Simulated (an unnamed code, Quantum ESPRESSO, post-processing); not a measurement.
# 1T-NiSe2, 1 layer in an electric field, part 5 of 6

Wanted: polarisability and gap of 1T-NiSe2, 1 layer against a perpendicular field.

Quantum ESPRESSO 7.5; plane-wave DFT, PBE, GBRV ultrasoft pseudopotentials; geometry and cross-check by the unnamed code with PAW datasets.

So far. Step 13 (Bands along a path: field -0.2 V/Å): Upper empty bands that drop with the field can be states of the vacuum, held by the sawtooth; they depend on the cell's width. Step 13 (Bands along a path: field -0.2 V/Å): Along this path the valence top lies at Γ and the conduction bottom between Γ and M.

## Step 14: Valence density

plot_num = 0 writes the valence density.

f0.rho.in

```
&inputpp
  prefix = 'f0'
  outdir = './out'
  filplot = 'f0.rho.dat'
  plot_num = 0
/
```

Command:

```console
> OMP_NUM_THREADS=1 mpirun -n 4 pp.x -in f0.rho.in > f0.rho.out
```

Numbers of over 12 decimals in the logs are rounded to 6 here.

The log of the run:

```text
[banner, memory and clock lines left out]
Program POST-PROC v.7.5 starts

          URL

     ./out/f0.save/

     IMPORTANT: XC functional enforced from input :
     Exchange-correlation= PBE
                           (   1   4   3   4   0   0   0)
     Any further DFT definition will be discarded
     Please, verify this is what you really want

     Check: negative core charge=   -0.000003

     negative rho (up, down):  1.176E-03 0.000E+00

     Adding external electric field

     Computed dipole along edir(3) :
        Dipole                0.0000 Ry au,          0.0000 Debye
        Dipole field          0.0000 Ry au,

        Potential amp.       -0.0000 Ry
        Total length         34.9067 bohr

     Calling punch_plot, plot_num =   0
     Writing data to file  f0.rho.dat
     Message from routine chdens:
     namelist plot not found or invalid, exiting
```

Read from the output:

```
electrons by integration : 30.00 e
```

Mean over planes. The valence density, planar mean by z:

| z (Å) | valence density, planar mean (e/Å³) |
| --- | --- |
| 5.0 | 1.4e-4 |
| 5.5 | 5.4e-4 |
| 6.0 | 0.00216 |
| 6.5 | 0.00908 |
| 7.0 | 0.0395 |
| 7.5 | 0.150 |
| 8.0 | 0.279 |
| 8.5 | 0.359 |
| 9.0 | 0.506 |
| 9.5 | 2.13 |
| 10.0 | 1.03 |
| 10.5 | 0.381 |
| 11.0 | 0.323 |
| 11.5 | 0.234 |
| 12.0 | 0.0780 |
| 12.5 | 0.0184 |
| 13.0 | 0.00431 |
| 13.5 | 0.00105 |
| 14.0 | 2.7e-4 |
| 14.5 | 7.2e-5 |

Valence density in the ca plane at fractional y = 0.000, with atoms of Ni within 0.2 Å of it. It is the smooth field of the valence electrons, not physical close to the nuclei.

Values in e/Å³, 5 rows by 16 columns, each cell a mean:
```
 0  0  0  0  0  0  0  0  8  4  0  0  0  0  0  0
 0  0  0  0  0  0  0  0  0  0  0  0  0  0  0  0
 0  0  0  0  0  0  0  0  0  0  0  0  0  0  0  0
 0  0  0  0  0  0  0  0  1  0  0  0  0  0  0  0
 0  0  0  0  0  0  0  0 14  7  0  0  0  0  0  0
```
Columns run along c (16.0 Å, from fractional 0.05 to 0.88 of the cell), rows up along a (3.5 Å). Atoms in or near the plane, at fractional coordinates: Ni at (0.50, 0.00).

The density integrates to 30.000 electrons, as the 30 of the input ask.

## Step 15: Density by pp.x

f2.rho.in

```
&inputpp
  prefix = 'f2'
  outdir = './out'
  filplot = 'f2.rho.dat'
  plot_num = 0
/
```

Command:

```console
> OMP_NUM_THREADS=1 mpirun -n 4 pp.x -in f2.rho.in > f2.rho.out
```

## Step 16: Charge moved by a field of 0.2 V/Å

This step gave:

| Item | Value |
| --- | --- |
| largest charge moved across a plane | 0.001122 e/Å² |
| dipole step | -0.9831 eV |

The planar mean oscillates, so the rows of the table below give means over windows of 0.5 Å about each position, cut where the curve ends. Its maxima inside the range that stand out by 2 % of the span (Å: e/Å³): 7.27: 6.9e-4, 9.51: 8.6e-5, 9.94: 3.1e-5. Its minima: 9.30: -3.0e-5, 9.73: -8.3e-5, 11.87: -7.0e-4.

The planar mean by z; means over each step:

z (Å), planar mean (e/Å³) and a bar from the least value:
```
      1.5    0.00000 ################
      2.0    0.00000 ################
      2.5    0.00000 ################
      3.0    0.00000 ################
      3.5    0.00000 ################
      4.0    0.00000 ################
      4.5    0.00001 ################
      5.0    0.00003 ################
      5.5    0.00006 #################
      6.0    0.00015 ###################
      6.5    0.00033 ########################
      7.0    0.00059 ##############################
      7.5    0.00060 ##############################
      8.0    0.00025 ######################
      8.5    0.00014 ###################
      9.0    0.00005 #################
      9.5    0.00001 ################
     10.0   -0.00001 ###############
     10.5   -0.00012 #############
     11.0   -0.00018 ############
     11.5   -0.00046 #####
     12.0   -0.00067 
     12.5   -0.00045 #####
     13.0   -0.00021 ###########
     13.5   -0.00009 ##############
     14.0   -0.00003 ###############
     14.5   -0.00001 ###############
     15.0    0.00000 ################
     15.5    0.00000 ################
     16.0    0.00000 ################
     16.5    0.00000 ################
     17.0    0.00000 ################
```

Running integral, electrons below z against z:

| z (Å) | running integral, electrons below z (e/Å²) |
| --- | --- |
| 2 | 4.4e-8 |
| 3 | 3.1e-7 |
| 4 | 2.2e-6 |
| 5 | 1.5e-5 |
| 6 | 9.2e-5 |
| 7 | 4.6e-4 |
| 8 | 9.8e-4 |
| 9 | 0.00111 |
| 10 | 0.00111 |
| 11 | 0.00100 |
| 12 | 5.2e-4 |
| 13 | 1.0e-4 |
| 14 | 1.5e-5 |
| 15 | 1.9e-6 |
| 16 | 2.2e-7 |
| 17 | 2.4e-8 |

## Step 17: Polarisability from the dipole between 0 and 0.1 V/A

This step gave:

```
change of slope in the vacuum : 0.09999 eV/Å
polarisability a cell         : 4.234 Å³
sheet polarisability 4πα/A    : 4.913 Å
```

The change of the potential energy, second field less first by z:

| z (Å) | change of the potential energy, second field less first (eV) |
| --- | --- |
| 0 | -0.358 |
| 1 | -0.616 |
| 2 | -0.516 |
| 3 | -0.416 |
| 4 | -0.316 |
| 5 | -0.216 |
| 6 | -0.120 |
| 7 | -0.0389 |
| 8 | -0.00494 |
| 9 | 3.3e-4 |
| 10 | -3.3e-4 |
| 11 | 0.00208 |
| 12 | 0.0256 |
| 13 | 0.0987 |
| 14 | 0.194 |
| 15 | 0.293 |
| 16 | 0.393 |
| 17 | 0.493 |
| 18 | 0.593 |
| 19 | 0.0679 |

## Step 18: Dipole against field

Table of dipole along the normal, dipole moment by applied field:

| applied field (V/Å) | dipole along the normal, dipole moment (e·Å) |
| --- | --- |
| -0.200 | -0.0588 |
| 0.000 | 0 |
| 0.100 | 0.0294 |
| 0.200 | 0.0588 |

## Step 19: The same in the unnamed code: field 0.1 V/Å

A second code with its own PAW datasets, on the same atoms.

Level of this step: plane-wave DFT, PBE, unnamed-code PAW (unnamed code).

input.yaml

```yaml
crystal:
  lattice:
    - [3.5362797816, 0.0, 0.0]
    - [-1.7681398908, 3.0625081257, 0.0]
    - [0.0, 0.0, 19.2414840322]
  atoms:
    - { symbol: Se, position: [0.6666666667, 0.3333333333, 0.4354504658] }
    - { symbol: Ni, position: [0.0, 0.0, 0.5000000075] }
    - { symbol: Se, position: [0.3333333333, 0.6666666667, 0.5645495267] }
kpoints:
  mp_grid: { grid: [12, 12, 1] }
hamiltonian:
  xc: pbe
scf:
  occupations: { method: fermi_dirac, width: 0.054 }
  convergence: { dr2_threshold: 1.0e-09 }
efield:
  axis: 3
  dipole_correction: true
  ramp_position: 0.97
  ramp_width: 0.04
  amplitude: 0.1
output:
  write_potential: true
  write_density: true
  volumetric_format: npy
```

Command:

```console
> dft run input.yaml --threads 4 --pin off --max-ram 8192MiB --backend cpu --events-out ev --progress --plain --runs-dir out
```

The log of the run:

```text
[...]
Crystal: 3 atoms, lattice volume = 208.383 Å³
Basis set: ecut = 420 eV, 4031 PW (Γ)
Bands: 30, of which v1, the nominal top of the filled ones, is band 25 counted from 1 (24 counted from 0)
Symmetry: 6 space group operations
k-points: 19 of 144 (time reversal used)
[...]
SCF iter   1: F=—  HF=-16779.631712 eV  |F-HF|=—  |Δ(HF+E_count)|=         —  Δρ=6.21e-2  dr2=9.02e0  ethr=3.10e-3  p=0.029 e·Å  D=2.52e-2 V/Å  ΔV_dip=-0.49 eV  dr2_dipole=4.39e-5  V_vac-E_F(+/−)=6.80/5.52 eV  ⟨swp⟩=8.6  Hψ=2787  notcnv=0
[...]
SCF iter  12: F=-16778.615624 eV  HF=-16778.615624 eV  |F-HF|=1.84e-9  |Δ(HF+E_count)|=   8.66e-9  Δρ=5.89e-7  dr2=5.68e-10  ethr=2.00e-12  p=0.029 e·Å  D=2.55e-2 V/Å  ΔV_dip=-0.49 eV  dr2_dipole=2.58e-11  V_vac-E_F(+/−)=5.54/4.26 eV  ⟨swp⟩=3.7  Hψ=2242  notcnv=0
SCF 1 converged in 12 iterations: F = -16778.615624 eV  dr2 = 5.68e-10
[...]
WARN: The output density's exchange-correlation potential varies sharply where the density is thin. Do not read a vacuum level from v_tot or v_xc, or from such a field of the output density. On a cell that repeats whose density bears no net charge and no dipole along the vacuum's axis use v_es (v_loc + v_h of the components); under efield.dipole_correction with no amplitude use v_es + v_field, which holds any externa [...]
SCF converged after 12 iterations
Free energy (F): -16778.615624 eV
[...]
Internal energy: -16778.612123 eV  (E = F + TS)
E sigma→0 (E₀):  -16778.613873 eV
Entropy (-TS):   -0.003501 eV (-1.167 meV/atom)
Fermi energy:    -0.580803 eV
Dipole field:    D = 0.025501 V/Å  (p = 0.029367 e·Å, saw-weighted, corrected)
Work function:   not extracted (applied field tilts the vacuum); planar V_es + V_field profile in the machine report
[...]
--- Band table (eV; the first three rows and the last of 19) ---
  k-point 0: bands = [... 21 lower, -2.2719, -1.5403, -0.6536, -0.6536, 0.9038, 0.9038, 3.5214, 4.0890, ... 1 higher]
  k-point 1: bands = [... 21 lower, -2.3591, -1.4162, -1.0283, -0.7722, 0.5143, 0.8675, 3.6663, 4.2218, ... 1 higher]
  k-point 2: bands = [... 21 lower, -2.6105, -1.6445, -1.1062, -1.1036, -0.2467, 0.8033, 4.0116, 4.5173, ... 1 higher]
  k-point 18: bands = [... 21 lower, -3.6533, -2.9363, -2.2960, -2.2925, -0.1236, -0.1233, 5.4208, 7.0526, ... 1 higher]
```

It took 4.1 s on 4 threads; peak memory 0.5 GiB.

This step gave:

- free energy: -16778.6156 eV
- energy at zero smearing: -16778.6139 eV
- smearing term TS: 0.003501 eV
- Fermi energy: -0.5808 eV
- gap by band count: 0.2420 eV
- dipole along the normal: 0.02937 e·Å

At 0.1 V/Å the unnamed code's dipole is 0.0294 e Å against 0.0294 from pw.x.

## Step 20: The same in the unnamed code: field -0.1 V/Å

input.yaml is the input of step 19 with these lines changed:

```diff
@@ -21,3 +21,3 @@
   ramp_width: 0.04
-  amplitude: 0.1
+  amplitude: -0.1
 output:
```

The log of the run:

```text
[...]
Crystal: 3 atoms, lattice volume = 208.383 Å³
Basis set: ecut = 420 eV, 4031 PW (Γ)
Bands: 30, of which v1, the nominal top of the filled ones, is band 25 counted from 1 (24 counted from 0)
Symmetry: 6 space group operations
k-points: 19 of 144 (time reversal used)
[...]
k-point 0: bands = [... 21 lower, -2.3005, -1.5690, -0.6822, -0.6822, 0.8751, 0.8751, 3.4994, 4.0606, ... 1 higher]
  k-point 1: bands = [... 21 lower, -2.3878, -1.4449, -1.0570, -0.8009, 0.4857, 0.8389, 3.6452, 4.1932, ... 1 higher]
  k-point 2: bands = [... 21 lower, -2.6392, -1.6732, -1.1349, -1.1323, -0.2753, 0.7746, 3.9908, 4.4895, ... 1 higher]
  k-point 18: bands = [... 21 lower, -3.6820, -2.9649, -2.3246, -2.3212, -0.1522, -0.1519, 5.3921, 7.0240, ... 1 higher]
[key lines of the parts left out:]
SCF converged after 12 iterations
Free energy (F): -16778.615628 eV
Fermi energy:    -0.609463 eV
Dipole field:    D = -0.025536 V/Å  (p = -0.029407 e·Å, saw-weighted, corrected)
```

It took 3.9 s on 4 threads; peak memory 0.51 GiB.

Numbers from this step:

| Quantity | Value |
| --- | --- |
| smearing term TS | 0.003500 eV |
| Fermi energy | -0.6095 eV |
| dipole along the normal | -0.02941 e·Å |

## Step 21: Dipole against field, the unnamed code

Dipole along the normal, dipole moment against applied field:

| applied field (V/Å) | dipole along the normal, dipole moment (e·Å) |
| --- | --- |
| -0.1000 | -0.0294 |
| 0.0000 | -2.1e-5 |
| 0.1000 | 0.0294 |

(Part 5 of 6 ends here.)

[Logs are printed without paths, hosts, clocks, repeated set-up lines and the standing remarks that a program may print on its own settings, such as how far it seeks lower states.]

[Hosts, paths, dates, database ids (printed as entryN), source tags and the programs' standing remarks are cut or masked in the printed files.]

[Maps of the electrostatic potential energy from the unnamed code leave out the sawtooth potential of an applied field or a dipole correction, so their vacuum need not be flat; planar profiles and work functions include it.]
